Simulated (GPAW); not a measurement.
# Work function of H-GaAs-H chair monolayer at several levels, part 2 of 2

Aim: the work function of both faces of H-GaAs-H chair monolayer, and its spread over functionals and bases. Where a layer proves gapped, the work function hangs on where the smearing puts the Fermi level, and the band edges take its place.

GPAW 26.7.0; GPAW, PAW setups; layer in a repeated cell with vacuum, relaxation of atoms and in-plane cell (the session's first sound run).

So far, upper work function (eV): step 3 (plane waves, PBE) 5.20; step 5 (OptPBE vdW: xc = "optPBE-vdW", GPAW, PAW setups, GPAW) 5.43; step 6 (self-consistent run: xc = "LDA") 5.37; step 7 (self-consistent run: xc = "vdW-DF2", GPAW, PAW setups, GPAW) 5.66; step 8 (self-consistent run: xc = "revPBE") 5.12.

## Step 9: Real-space grid: mode = "fd"

A real-space grid is a second complete basis, so it checks the plane-wave result.

run.py

```python
import json
import numpy as np
from ase import Atoms
from gpaw import GPAW

slab = Atoms(
    ['H', 'As', 'Ga', 'H'],
    positions=[
        [2.04936, 1.18320, 9.00000],
        [2.04936, 1.18320, 10.52845],
        [0.00000, 2.36639, 11.31283],
        [0.00000, 2.36639, 12.90643]],
    cell=[[4.09872, -0.0, 0.0], [-2.04936, 3.5496, 0.0], [0.0, 0.0, 21.9064]],
    pbc=[True, True, False])

slab.calc = GPAW(mode='fd', h=0.18, xc='PBE', kpts={'size': (9, 9, 1), 'gamma': True},
                 occupations={'name': 'fermi-dirac', 'width': 0.05}, nbands='200%',
                 convergence={'density': 1e-05}, maxiter=200,
                 poissonsolver={'dipolelayer': 'xy'},
                 symmetry={'tolerance': 1e-3}, txt='slab.txt')
result = {}
energy = slab.get_potential_energy()
fermi = slab.calc.get_fermi_level()
v = slab.calc.get_electrostatic_potential().mean((0, 1)) - fermi
n = slab.calc.get_pseudo_density().mean((0, 1))
L = slab.cell[2, 2]
z = np.arange(len(v)) * L / len(v)
low, high = slab.positions[:, 2].min(), slab.positions[:, 2].max()
below, above = np.interp([low - 6.8, high + 6.8], z, v)
slopes = [np.interp(x, z, np.gradient(v, z)) for x in (low - 6.8, high + 6.8)]
eps = np.array([[slab.calc.get_eigenvalues(k, s) for k in range(len(slab.calc.get_ibz_k_points()))]
                for s in range(slab.calc.get_number_of_spins())]) - fermi
top, bottom = eps[eps < 0].max(), eps[eps > 0].min()
dipole = slab.get_dipole_moment()[2]
print(f'energy {energy:.4f} eV, Fermi level {fermi:.4f} eV, dipole {dipole:.5f} e A')
print(f'potential 6.8 A off the faces, from the Fermi level: lower {below:.4f} eV, upper {above:.4f} eV')
print(f'slope of the potential there: lower {slopes[0]:.5f}, upper {slopes[1]:.5f} eV/A')
print(f'nearest levels on the mesh: {top:.4f} and {bottom:.4f} eV')
print('magnetic moment', round(slab.get_magnetic_moment(), 3))
result.update(energy=energy, fermi=fermi, dipole=dipole, below=below, above=above, slopes=slopes, edges=[top, bottom],
              z=z.tolist(), v=v.tolist(), n=n.tolist(), positions=slab.positions.tolist(),
              forces=slab.get_forces(apply_constraint=False).tolist(), moments=slab.get_magnetic_moments().tolist())
json.dump(result, open('result.json', 'w'))
```

Run with:

```console
OMP_NUM_THREADS=1 OPENBLAS_NUM_THREADS=1 python run.py
```

It took 25 s on 1 thread of Arm Neoverse V2, shared host; peak memory 0.34 GiB.

This step gave:

* dipole along the normal: -0.1036 e·Å
* levels nearest the Fermi level on the mesh: -0.8427, 0.8067 eV from the Fermi level
* upper work function: 5.202 eV
* lower work function: 3.914 eV
* upper ionisation energy: 6.045 eV

The electrostatic potential energy of an electron (without an applied field's), less the Fermi level, planar mean by z:

z (Å), electrostatic potential energy of an electron (without an applied field's), less the Fermi level, planar mean (eV) and a bar from the least value:
```
        0        4.6 #############################
        1        3.9 ############################
        2        3.9 ############################
        3        3.9 ############################
        4        3.9 ############################
        5        3.9 ############################
        6        3.9 ############################
        7        3.9 ############################
        8        3.8 ###########################
        9        2.1 ########################
       10       -3.1 ###############
       11      -11.0 
       12        0.0 ####################
       13        3.3 ##########################
       14        5.1 ##############################
       15        5.2 ##############################
       16        5.2 ##############################
       17        5.2 ##############################
       18        5.2 ##############################
       19        5.2 ##############################
       20        5.2 ##############################
       21        5.2 ##############################
```

The highest filled level lies 0.843 eV under the Fermi level, so the ionisation energy from the upper face is 5.202 + 0.843 = 6.045 eV, against 6.043 eV in the base run.

## Step 10: Atomic orbitals: mode = "lcao"

Atom-centred orbitals end a few angstrom from the surface, which tests how much the density's tail matters.

Edit run.py of step 9 so:

```diff
@@ -15,4 +15,4 @@
 
-slab.calc = GPAW(mode='fd', h=0.18, xc='PBE', kpts={'size': (9, 9, 1), 'gamma': True},
-                 occupations={'name': 'fermi-dirac', 'width': 0.05}, nbands='200%',
+slab.calc = GPAW(mode='lcao', basis='dzp', h=0.18, xc='PBE', kpts={'size': (9, 9, 1), 'gamma': True},
+                 occupations={'name': 'fermi-dirac', 'width': 0.05}, nbands='120%',
                  convergence={'density': 1e-05}, maxiter=200,
```

Elapsed: 19 s, on 1 thread; peak memory 0.27 GiB.

This step gave:

* dipole along the normal: -0.1085 e·Å
* levels nearest the Fermi level on the mesh: -0.8615, 0.8221 eV from the Fermi level
* upper work function: 5.143 eV
* lower work function: 3.794 eV
* upper ionisation energy: 6.004 eV

Table of electrostatic potential energy of an electron (without an applied field's), less the Fermi level, planar mean by z:

z (Å), electrostatic potential energy of an electron (without an applied field's), less the Fermi level, planar mean (eV) and a bar from the least value:
```
      0.0        4.5 #############################
      0.5        3.8 ############################
      1.0        3.8 ############################
      1.5        3.8 ############################
      2.0        3.8 ############################
      2.5        3.8 ############################
      3.0        3.8 ############################
      3.5        3.8 ############################
      4.0        3.8 ############################
      4.5        3.8 ############################
      5.0        3.8 ############################
      5.5        3.8 ############################
      6.0        3.8 ############################
      6.5        3.8 ############################
      7.0        3.8 ############################
      7.5        3.8 ############################
      8.0        3.7 ###########################
      8.5        3.3 ###########################
      9.0        2.0 #########################
      9.5        2.0 ########################
     10.0       -3.1 ################
     10.5      -12.0 
     11.0      -11.1 ##
     11.5       -7.4 ########
     12.0        0.0 #####################
     12.5        3.2 ###########################
     13.0        3.3 ###########################
     13.5        4.7 #############################
     14.0        5.1 ##############################
     14.5        5.1 ##############################
     15.0        5.1 ##############################
     15.5        5.1 ##############################
     16.0        5.1 ##############################
     16.5        5.1 ##############################
     17.0        5.1 ##############################
     17.5        5.1 ##############################
     18.0        5.1 ##############################
     18.5        5.1 ##############################
     19.0        5.1 ##############################
     19.5        5.1 ##############################
     20.0        5.1 ##############################
     20.5        5.1 ##############################
     21.0        5.1 ##############################
     21.5        5.1 ##############################
```

The highest filled level lies 0.861 eV under the Fermi level, so the ionisation energy from the upper face is 5.143 + 0.861 = 6.004 eV, against 6.043 eV in the base run.

## Step 11: All levels side by side

Times are for 1 thread of Arm Neoverse V2, shared host. The series side by side:

| no. | run | upper ionisation energy (eV) | time | memory (GiB) |
| --- | --- | --- | --- | --- |
| 1 | pw | 6.043 | 17 s | 0.26 |
| 2 | RPBE | 6.017 | 18 s | 0.26 |
| 3 | optPBE vdW | 6.261 | 29 s | 0.6 |
| 4 | LDA | 6.139 | 16 s | 0.25 |
| 5 | vdW DF2 | 6.409 | 32 s | 0.6 |
| 6 | revPBE | 6.001 | 18 s | 0.26 |
| 7 | fd | 6.045 | 25 s | 0.34 |
| 8 | lcao | 6.004 | 19 s | 0.27 |

## Step 12: Side by side

Results and costs are gathered.

This step: comparison of work functions, dipole and cost (GPAW 26.7.0).

Ladder, by row:

| step | code | work function, upper (eV) | work function, lower (eV) | dipole (e Å) | wall time (s) | peak memory (GiB) | threads |
| --- | --- | --- | --- | --- | --- | --- | --- |
| pw | GPAW | 5.2 | 3.912 | -0.1038 | 16.6 | 0.26 | 1 |
| RPBE | GPAW | 5.132 | 3.82 | -0.1057 | 18.16 | 0.26 | 1 |
| optPBE-vdW | GPAW | 5.428 | 4.132 | -0.1044 | 29.13 | 0.6 | 1 |
| LDA | GPAW | 5.371 | 4.132 | -0.09977 | 15.74 | 0.25 | 1 |
| vdW-DF2 | GPAW | 5.656 | 4.365 | -0.104 | 31.69 | 0.6 | 1 |
| revPBE | GPAW | 5.122 | 3.815 | -0.1053 | 18.25 | 0.26 | 1 |
| fd | GPAW | 5.202 | 3.914 | -0.1036 | 24.53 | 0.34 | 1 |
| lcao | GPAW | 5.143 | 3.794 | -0.1085 | 19.32 | 0.27 | 1 |

## Step 13: What came out

```
work function, upper and lower face (Fermi level placed in the gap by the smearing) : 5.200 and 3.912 eV
ionisation energy from the upper face (highest filled level on the mesh)            : 6.04 eV
electron affinity from the upper face (lowest empty Kohn-Sham level on the mesh)    : 4.39 eV
dipole along the normal                                                             : -0.104 e Å
```

In words: With plane waves and PBE the ionisation energy from the upper face is 6.04 eV and the Kohn-Sham electron affinity 4.39 eV. The two faces differ by 1.3 eV, the step that the slab's dipole makes (e p/(ε0 A) gives 1.3 eV), so the dipole layer is needed. The levels nearest the Fermi level on the mesh lie 1.65 eV apart, so the slab is gapped there: the smearing puts the Fermi level inside the gap, and from either face the ionisation energy is the work function plus 0.84 eV. Both are Kohn-Sham levels on the mesh, and semilocal gaps are too small, so the affinity tends to come out too large and the ionisation energy too small. Work functions of a gapped slab move with the place of the Fermi level in the gap; over the runs without a planted fault the highest filled level on the mesh lies 6.00 (revPBE) to 6.41 eV (vdW-DF2) under the upper vacuum level. The starting lattice was a guess from atomic radii; the relaxation moved it by 3 %. The relaxation of atoms and cell ran in a fully periodic cell without the dipole layer, so the atoms of this polar layer felt a small spurious field. The layer's cell and atoms come from the relaxation; spin-orbit coupling and temperature are left out.

[Logs are printed without paths, hosts, clocks, repeated set-up lines and the standing remarks that a program may print on its own settings, such as how far it seeks lower states.]

[Hosts, paths, dates, database ids (printed as entryN), source tags and the programs' standing remarks are cut or masked in the printed files.]
